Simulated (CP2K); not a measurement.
**Core excitations of furfural**

Wanted: line positions and strengths at the C K edge of furfural.

Calculated with CP2K 2026.2; linear-response TDDFT with core-valence separation, all-electron GAPW.

## Step 1: The structure

Bond lengths: O1–C2 1.229 Å, C2–C3 1.437 Å, C3–C4 1.381 Å, C4–C5 1.416 Å, C5–C6 1.375 Å, C3–O7 1.367 Å, C6–O7 1.358 Å, C2–H8 1.103 Å, C4–H9 1.082 Å, C5–H10 1.081 Å, C6–H11 1.082 Å. Angles: O1–C2–C3 125.1°, O1–C2–H8 120.0°, C3–C2–H8 114.9°, C2–C3–C4 131.8°, C2–C3–O7 118.5°, C4–C3–O7 109.7°, C3–C4–C5 106.6°, C3–C4–H9 125.6°, C5–C4–H9 127.9°, C4–C5–C6 106.1°, C4–C5–H10 127.6°, C6–C5–H10 126.2°, C5–C6–O7 110.5°, C5–C6–H11 133.8°.

## Step 2: Geometry

The start structure is a rough guess, built from the bonding pattern.

Contents of run.inp:

```
&GLOBAL
  PROJECT mol
  RUN_TYPE GEO_OPT
  PRINT_LEVEL LOW
  PREFERRED_DIAG_LIBRARY SCALAPACK
&END GLOBAL
&MOTION
  &GEO_OPT
    OPTIMIZER BFGS
    MAX_ITER 60
    MAX_FORCE 6.0E-4
    MAX_DR 6.0E-3
    RMS_DR 3.0E-3
  &END GEO_OPT
&END MOTION
&FORCE_EVAL
  &DFT
    BASIS_SET_FILE_NAME BASIS_MOLOPT_UZH
    POTENTIAL_FILE_NAME POTENTIAL_UZH
    CHARGE 0
    &MGRID
      CUTOFF 320
      REL_CUTOFF 40
    &END MGRID
    &SCF
      EPS_SCF 1.0E-6
      MAX_SCF 60
    &END SCF
    &XC
      &XC_FUNCTIONAL PBE
      &END XC_FUNCTIONAL
    &END XC
  &END DFT
  &SUBSYS
    &CELL
      ABC 13 13 13
      PERIODIC XYZ
    &END CELL
    &TOPOLOGY
      &CENTER_COORDINATES
      &END CENTER_COORDINATES
    &END TOPOLOGY
    &COORD
      O    -2.736900    0.962900    0.316800
      C    -2.048900   -0.033800    0.108800
      C    -0.613900   -0.043900    0.026900
      C     0.321600    0.964600    0.146000
      C     1.590200    0.360700   -0.027600
      C     1.351000   -0.976300   -0.241600
      O     0.017300   -1.232800   -0.210600
      H    -2.529800   -1.016900   -0.031500
      H     0.102600    2.007000    0.335600
      H     2.558900    0.839900   -0.000200
      H     1.987900   -1.831500   -0.422700
    &END COORD
    &KIND O
      BASIS_SET TZV2P-MOLOPT-PBE-GTH-q6
      POTENTIAL GTH-PBE-q6
    &END KIND
    &KIND C
      BASIS_SET TZV2P-MOLOPT-PBE-GTH-q4
      POTENTIAL GTH-PBE-q4
    &END KIND
    &KIND H
      BASIS_SET TZV2P-MOLOPT-PBE-GTH-q1
      POTENTIAL GTH-PBE-q1
    &END KIND
  &END SUBSYS
&END FORCE_EVAL
```

Command:

```sh
OMP_NUM_THREADS=4 cp2k.psmp -i run.inp -o run.out
```

Numbers of over 12 decimals in the logs are rounded to 6 here.

The program printed:

```text
 [... set-up and first SCF ...]
    20 DIIS/Diag.  0.84E-06    0.5     0.00000082       -62.8205118018 -7.60E-13
  *** SCF run converged in    20 steps ***
  Electronic density on regular grids:        -35.9999999868        0.0000000132
  Core density on regular grids:               35.9999999978       -0.0000000022
  Total charge density on r-space grids:        0.0000000111
  Total charge density g-space grids:           0.0000000111
  Overlap energy of the core charge distribution:               2.60858e-06
[...]
Total charge density on r-space grids:        0.0000001108
  Total charge density g-space grids:           0.0000001108
  Overlap energy of the core charge distribution:               2.42742e-06
  Self energy of the core charge distribution:               -155.367131
  Core Hamiltonian energy:                                     46.397504
  Hartree energy:                                              63.204069
  Exchange-correlation energy:                                -17.056368
  Total energy:                                               -62.821924
 ENERGY| Total FORCE_EVAL ( QS ) energy [hartree]            -62.821924
```

The job ended after 2.1 min (4 threads of Arm Neoverse V2, shared host; peak memory 1.2 GiB).

The optimisation converged. Bond lengths (Å): O1–C2 1.231, C2–C3 1.452, C3–C4 1.379, C3–O7 1.389, C4–C5 1.420, C5–C6 1.374, C6–O7 1.361, C–H 1.084 to 1.115.

## Step 3: C K edge, PBEh(45%), aug-cc-pVDZ

One atom of each bonding pattern is excited: C2 (bonded to C, O and H), C3 (bonded to 2 C and O), C4 (bonded to 2 C and H), C5 (bonded to 2 C and H) and C6 (bonded to C, O and H).

Contents of run.inp:

```
&GLOBAL
  PROJECT mol
  RUN_TYPE ENERGY
  PRINT_LEVEL LOW
  PREFERRED_DIAG_LIBRARY SCALAPACK
&END GLOBAL
&FORCE_EVAL
  &DFT
    BASIS_SET_FILE_NAME EMSL_BASIS_SETS
    POTENTIAL_FILE_NAME POTENTIAL
    AUTO_BASIS RI_XAS MEDIUM
    CHARGE 0
    &MGRID
      CUTOFF 300
      REL_CUTOFF 50
      NGRIDS 5
    &END MGRID
    &QS
      METHOD GAPW
    &END QS
    &POISSON
      PERIODIC NONE
      PSOLVER WAVELET
    &END POISSON
    &SCF
      SCF_GUESS ATOMIC
      EPS_SCF 1.0E-07
      MAX_SCF 60
    &END SCF
    &XC
      &XC_FUNCTIONAL
        &HYB_GGA_XC_PBEH
          _BETA 0.45
        &END HYB_GGA_XC_PBEH
      &END XC_FUNCTIONAL
      &HF
        FRACTION 0.45
        &MEMORY
          MAX_MEMORY 6000
        &END MEMORY
      &END HF
    &END XC
    &XAS_TDP
      &DONOR_STATES
        DEFINE_EXCITED BY_INDEX
        ATOM_LIST 2 3 4 5 6
        STATE_TYPES 1s 1s 1s 1s 1s
        N_SEARCH 7
        LOCALIZE
      &END DONOR_STATES
      TAMM_DANCOFF T
      N_EXCITED 30
      GRID C 150 200
      &KERNEL
        RI_REGION 3
        &XC_FUNCTIONAL
          &HYB_GGA_XC_PBEH
            _BETA 0.45
          &END HYB_GGA_XC_PBEH
        &END XC_FUNCTIONAL
        &EXACT_EXCHANGE
          FRACTION 0.45
        &END EXACT_EXCHANGE
      &END KERNEL
    &END XAS_TDP
    &LOCALIZE
    &END LOCALIZE
  &END DFT
  &SUBSYS
    &CELL
      ABC 14 14 14
      PERIODIC NONE
    &END CELL
    &TOPOLOGY
      &CENTER_COORDINATES
      &END CENTER_COORDINATES
    &END TOPOLOGY
    &COORD
      O    -2.729524    1.028709    0.328053
      C    -2.067643    0.013069    0.115117
      C    -0.617900   -0.002215    0.035226
      C     0.356520    0.966616    0.151214
      C     1.605967    0.316891   -0.032646
      C     1.322352   -1.010153   -0.248793
      O    -0.020147   -1.230753   -0.213798
      H    -2.551023   -0.981224   -0.033377
      H     0.169980    2.016847    0.344915
      H     2.593217    0.764594   -0.009918
      H     1.938203   -1.882382   -0.435994
    &END COORD
    &KIND O
      BASIS_SET aug-cc-pVDZ
      POTENTIAL ALL
    &END KIND
    &KIND C
      BASIS_SET aug-cc-pVDZ
      POTENTIAL ALL
    &END KIND
    &KIND H
      BASIS_SET aug-cc-pVDZ
      POTENTIAL ALL
    &END KIND
  &END SUBSYS
&END FORCE_EVAL
```

The program printed:

```text
[banner, memory and clock lines left out]
 [... set-up lines ...]
 [... banner ...]
 TOTAL NUMBERS AND MAXIMUM NUMBERS
  Total number of            - Atomic kinds:                                   3
                             - Atoms:                                         11
                             - Shell sets:                                    76
                             - Shells:                                        83
                             - Primitive Cartesian functions:                147
                             - Cartesian basis functions:                    211
                             - Spherical basis functions:                    197
  Maximum angular momentum of the orbital basis functions:                     2
 SCF PARAMETERS         Density guess:                                    ATOMIC
                        max_scf:                                              60
                        max_scf_history:                                       0
                        max_diis:                                              4
                        eps_scf:                                        1.00E-07
                        eps_scf_history:                                0.00E+00
                        eps_diis:                                       1.00E-01
                        eps_eigval:                                     1.00E-05
                        level_shift [a.u.]:                             0.000000
                        Mixing method:                           DIRECT_P_MIXING
                        No outer SCF
 Extrapolation method: initial_guess
 Number of electrons:                                                         50
 Number of occupied orbitals:                                                 25
 Number of molecular orbitals:                                                25
 Number of orbital functions:                                                197
 Number of independent orbital functions:                                    197
 SCF WAVEFUNCTION OPTIMIZATION
  Step     Update method      Time    Convergence         Total energy    Change
     1 P_Mix/Diag. 0.40E+00    7.7     1.34816519      -345.0457924006 -3.45E+02
     2 P_Mix/Diag. 0.40E+00    1.7     0.90090830      -343.9937283577  1.05E+00
     3 P_Mix/Diag. 0.40E+00    1.6     0.52512992      -343.5142015446  4.80E-01
     4 P_Mix/Diag. 0.40E+00    1.7     0.31925474      -343.2832414038  2.31E-01
     5 P_Mix/Diag. 0.40E+00    1.7     0.19210862      -343.1657724523  1.17E-01
     6 P_Mix/Diag. 0.40E+00    1.6     0.11531931      -343.1031465153  6.26E-02
     7 P_Mix/Diag. 0.40E+00    1.7     0.06871487      -343.0685058376  3.46E-02
     8 DIIS/Diag.  0.19E-02    1.6     0.04523488      -343.0488244763  1.97E-02
     9 DIIS/Diag.  0.43E-03    1.6     0.00098340      -343.0210026978  2.78E-02
    10 DIIS/Diag.  0.76E-03    1.6     0.00184723      -343.0210011145  1.58E-06
    11 DIIS/Diag.  0.17E-03    1.6     0.00047371      -343.0210034811 -2.37E-06
    12 DIIS/Diag.  0.28E-04    1.7     0.00002948      -343.0210035830 -1.02E-07
    13 DIIS/Diag.  0.18E-04    1.6     0.00001299      -343.0210035841 -1.08E-09
    14 DIIS/Diag.  0.13E-04    1.6     0.00000825      -343.0210035842 -1.56E-10
    15 DIIS/Diag.  0.20E-05    1.7     0.00000284      -343.0210035843 -7.37E-11
    16 DIIS/Diag.  0.39E-06    1.6     0.00000063      -343.0210035843 -9.49E-12
    17 DIIS/Diag.  0.61E-06    1.6     0.00000032      -343.0210035843 -2.84E-13
    18 DIIS/Diag.  0.17E-06    1.6     0.00000012      -343.0210035843 -3.41E-13
    19 DIIS/Diag.  0.19E-06    1.6     0.00000013      -343.0210035843 -1.14E-13
    20 DIIS/Diag.  0.80E-07    1.7     0.00000006      -343.0210035843  5.68E-14
  *** SCF run converged in    20 steps ***
  Electronic density on regular grids:        -37.0038299071       12.9961700929
  Core density on regular grids:               50.0000000000       -0.0000000000
  Hard and soft densities (Lebedev):         -256.1594949108     -243.1633242219
  Total Rho_soft + Rho1_hard - Rho1_soft      -50.0000005960
  Total charge density (r-space):              -0.0000005960
  Total Rho_soft + Rho0_soft (g-space):        -0.0000006806
  Overlap energy of the core charge distribution:               9.46272e-06
  Self energy of the core charge distribution:               -297.025869
  Core Hamiltonian energy:                                    -47.940556
  Hartree energy:                                             104.138546
  Exchange-correlation energy:                                -10.449190
  Hartree-Fock Exchange energy:                               -19.665022
  GAPW| Exc from hard and soft atomic rho1:                   -15.229532
  GAPW| local Eh = 1 center integrals:                        -56.849389
  Total energy:                                              -343.021004
  !===========================================================================!
  !                              XAS TDP                                      !
  !    Starting TDDFPT driven X-rays absorption spectroscopy calculations     !
  !===========================================================================!
  # Create and initialize the XAS_TDP environment
 LOCALIZE| The spread relative to a set of orbitals is computed
[...]
[... set-up lines ...]
  XAS_TDP| Exact Exchange Kernel: Yes
  EXACT_EXCHANGE| Scale: 0.450
  EXACT_EXCHANGE| Potential : Coulomb
  EXACT_EXCHANGE| EPS_SCREENING: 1.0E-08
  XAS_TDP| Overlap matrix occupation:  1.00
  # Localizing core orbitals for better identification
    Spread Functional     sum_in -w_i ln(|z_in|^2)    sum_in w_i(1-|z_in|^2)
                          sum_in w_i(1-|z_in|^2)/n
    Initial Spread (Berry) :                 0.6336110092        0.6330292032
                                             0.0904327433
    Localization by iterative Jacobi rotation
    Localization  for spin   1 converged in      2 iterations
    Spread Functional     sum_in -w_i ln(|z_in|^2)    sum_in w_i(1-|z_in|^2)
                          sum_in w_i(1-|z_in|^2)/n
    Total Spread (Berry) :                   0.5991579592        0.5986490164
                                             0.0855212881
  # Diagonalize localized MOs wrt the KS matrix in the subspace of each excited
    atom for better donor state identification.
  # Assign the relevant subset of the    7  lowest energy MOs to excited atoms
                    Associated    Associated        Distance to   MO spread (Ang^2)
  Spin  MO index    atom index     atom kind    MO center (Ang)   -w_i ln(|z_ij|^2)
     1         3             2             C          7.859E-05           2.756E-02
     1         4             6             C          1.382E-04           2.756E-02
     1         5             3             C          1.283E-04           2.757E-02
     1         6             4             C          3.071E-05           2.757E-02
     1         7             5             C          2.578E-05           2.757E-02
  # Integrating the xc kernel on the atomic grids ...
      Excited atom, natoms in RI_REGION:
                 2                    6
                 3                    9
                 4                    8
                 5                    8
                 6                    7
  # Computing the RI 3-center Coulomb integrals ...
  # Computing the RI 3-center Exchange integrals for batch    1(/   3) of 2 atoms of kind: C
  # Start of calculations for donor state of type 1s for atom   4 of kind C
    The following localized MO(s) have been associated with the donor state(s)
    based on the overlap with the components of a minimal STO basis:
                                             Spin   MO index     overlap(sum)
                                                1          6          0.97841
    The next best overlap for spin 1 is 0.00000 for MO with index    1
    Mulliken population analysis retricted to the associated MO(s) yields:
                                                  Spin  MO index     charge
                                                     1         6      0.977
    Calculations done:
    First singlet XAS excitation energy (eV):                281.021431
  # Start of calculations for donor state of type 1s for atom   5 of kind C
    The following localized MO(s) have been associated with the donor state(s)
    based on the overlap with the components of a minimal STO basis:
                                             Spin   MO index     overlap(sum)
                                                1          7          0.98086
    The next best overlap for spin 1 is 0.00000 for MO with index    1
    Mulliken population analysis retricted to the associated MO(s) yields:
                                                  Spin  MO index     charge
                                                     1         7      0.980
    Calculations done:
    First singlet XAS excitation energy (eV):                282.089805
  # Computing the RI 3-center Exchange integrals for batch    2(/   3) of 1 atoms of kind: C
  # Start of calculations for donor state of type 1s for atom   6 of kind C
    The following localized MO(s) have been associated with the donor state(s)
    based on the overlap with the components of a minimal STO basis:
                                             Spin   MO index     overlap(sum)
                                                1          4          0.98601
    The next best overlap for spin 1 is 0.00000 for MO with index    1
    Mulliken population analysis retricted to the associated MO(s) yields:
                                                  Spin  MO index     charge
                                                     1         4      0.985
    Calculations done:
    First singlet XAS excitation energy (eV):                282.344138
  # Computing the RI 3-center Exchange integrals for batch    3(/   3) of 2 atoms of kind: C
  # Start of calculations for donor state of type 1s for atom   2 of kind C
    The following localized MO(s) have been associated with the donor state(s)
    based on the overlap with the components of a minimal STO basis:
                                             Spin   MO index     overlap(sum)
                                                1          3          0.99385
    The next best overlap for spin 1 is 0.00000 for MO with index    1
    Mulliken population analysis retricted to the associated MO(s) yields:
                                                  Spin  MO index     charge
                                                     1         3      0.994
    Calculations done:
    First singlet XAS excitation energy (eV):                281.572816
  # Start of calculations for donor state of type 1s for atom   3 of kind C
    The following localized MO(s) have been associated with the donor state(s)
    based on the overlap with the components of a minimal STO basis:
                                             Spin   MO index     overlap(sum)
                                                1          5          0.98668
    The next best overlap for spin 1 is 0.00000 for MO with index    1
    Mulliken population analysis retricted to the associated MO(s) yields:
                                                  Spin  MO index     charge
                                                     1         5      0.986
    Calculations done:
    First singlet XAS excitation energy (eV):                282.325858
  !===========================================================================!
  !     End of TDDFPT driven X-rays absorption spectroscopy calculations      !
  !===========================================================================!
 ENERGY| Total FORCE_EVAL ( QS ) energy [hartree]           -343.021004
```

Elapsed: 52 s, on 4 threads; peak memory 2.5 GiB; 2.7 min of CPU time.

197 basis functions. The leading line of an atom is its first one with 35 % of the strongest within 2.5 eV of its lowest line over the strength cut. The first lines with a strength over 0.0015, states within 0.01 eV together:

```csv
atom,energy (eV),states,"strength, one atom"
"C2 (bonded to C, O and H)",281.57,1,0.0598
,286.85,2,0.0251
,287.67,1,0.0026
,288.38,1,0.0032
,288.73,1,0.0068
,289.36,1,0.0057
,289.84,1,0.0024
C3 (bonded to 2 C and O),282.33,1,0.0258
,285.11,1,0.0291
,286.24,1,0.0258
,286.61,1,0.0149
,286.68,1,0.0074
,287.05,1,0.0033
,288.33,1,0.0083
C4 (bonded to 2 C and H),281.02,1,0.0454
,284.54,1,0.0057
,285.00,1,0.0083
,285.80,1,0.0045
,286.12,1,0.0040
,286.39,1,0.0033
,286.52,1,0.0070
C5 (bonded to 2 C and H),282.09,1,0.0376
,282.78,1,0.0164
,284.56,1,0.0108
,285.67,1,0.0022
,286.09,1,0.0029
,286.26,1,0.0036
,287.17,1,0.0036
"C6 (bonded to C, O and H)",282.34,1,0.0525
,285.67,1,0.0061
,286.05,1,0.0169
,286.81,1,0.0138
,287.17,1,0.0026
,287.64,1,0.0090
,287.66,1,0.0034
```

On this uncorrected scale the thresholds (GW2X ionisation energy less its shift, from the run below) lie at C2 288.7, C3 287.9, C4 286.9, C5 286.7 and C6 288.3 eV; lines above them are discretised continuum.

Broadened with Gaussians of full width 0.5 eV, alike atoms added (oscillator strength per eV; rows of zeros left out):

```csv
E (eV),sum,C2,C3,C4
280.50,0.004,0.000,0.000,0.004
280.75,0.038,0.000,0.000,0.038
281.00,0.087,0.003,0.000,0.084
281.25,0.083,0.036,0.000,0.048
281.50,0.114,0.105,0.000,0.007
281.75,0.103,0.079,0.001,0.000
282.00,0.121,0.015,0.015,0.000
282.25,0.189,0.001,0.045,0.000
282.50,0.134,0.000,0.035,0.000
282.75,0.054,0.000,0.007,0.000
283.00,0.019,0.000,0.000,0.000
283.25,0.003,0.000,0.000,0.000
284.00,0.001,0.000,0.000,0.000
284.25,0.011,0.000,0.000,0.004
284.50,0.032,0.000,0.001,0.011
284.75,0.041,0.000,0.013,0.014
285.00,0.066,0.000,0.047,0.016
285.25,0.055,0.000,0.044,0.008
285.50,0.028,0.000,0.011,0.004
285.75,0.044,0.000,0.004,0.010
286.00,0.086,0.000,0.027,0.014
286.25,0.110,0.001,0.057,0.018
286.50,0.110,0.012,0.057,0.021
286.75,0.124,0.042,0.041,0.012
287.00,0.087,0.037,0.017,0.006
287.25,0.054,0.009,0.006,0.014
287.50,0.075,0.004,0.002,0.025
287.75,0.080,0.006,0.003,0.024
288.00,0.062,0.006,0.006,0.013
288.25,0.070,0.011,0.015,0.008
288.50,0.070,0.016,0.011,0.012
288.75,0.076,0.017,0.003,0.015
289.00,0.075,0.011,0.003,0.017
289.25,0.071,0.012,0.009,0.017
289.50,0.064,0.013,0.020,0.013
289.75,0.058,0.011,0.025,0.006
290.00,0.052,0.009,0.020,0.007
290.25,0.040,0.006,0.010,0.014
290.50,0.035,0.007,0.005,0.016
290.75,0.029,0.007,0.003,0.011
291.00,0.026,0.005,0.006,0.009
```

(Continued in part 2 of 3.)

[Banner, clock and machine lines of the logs are left out without a mark of their own.]

[Logs are printed without paths, hosts, clocks, repeated set-up lines and the standing remarks that a program may print on its own settings, such as how far it seeks lower states.]

[Hosts, paths, dates, database ids (printed as entryN), source tags and the programs' standing remarks are cut or masked in the printed files.]
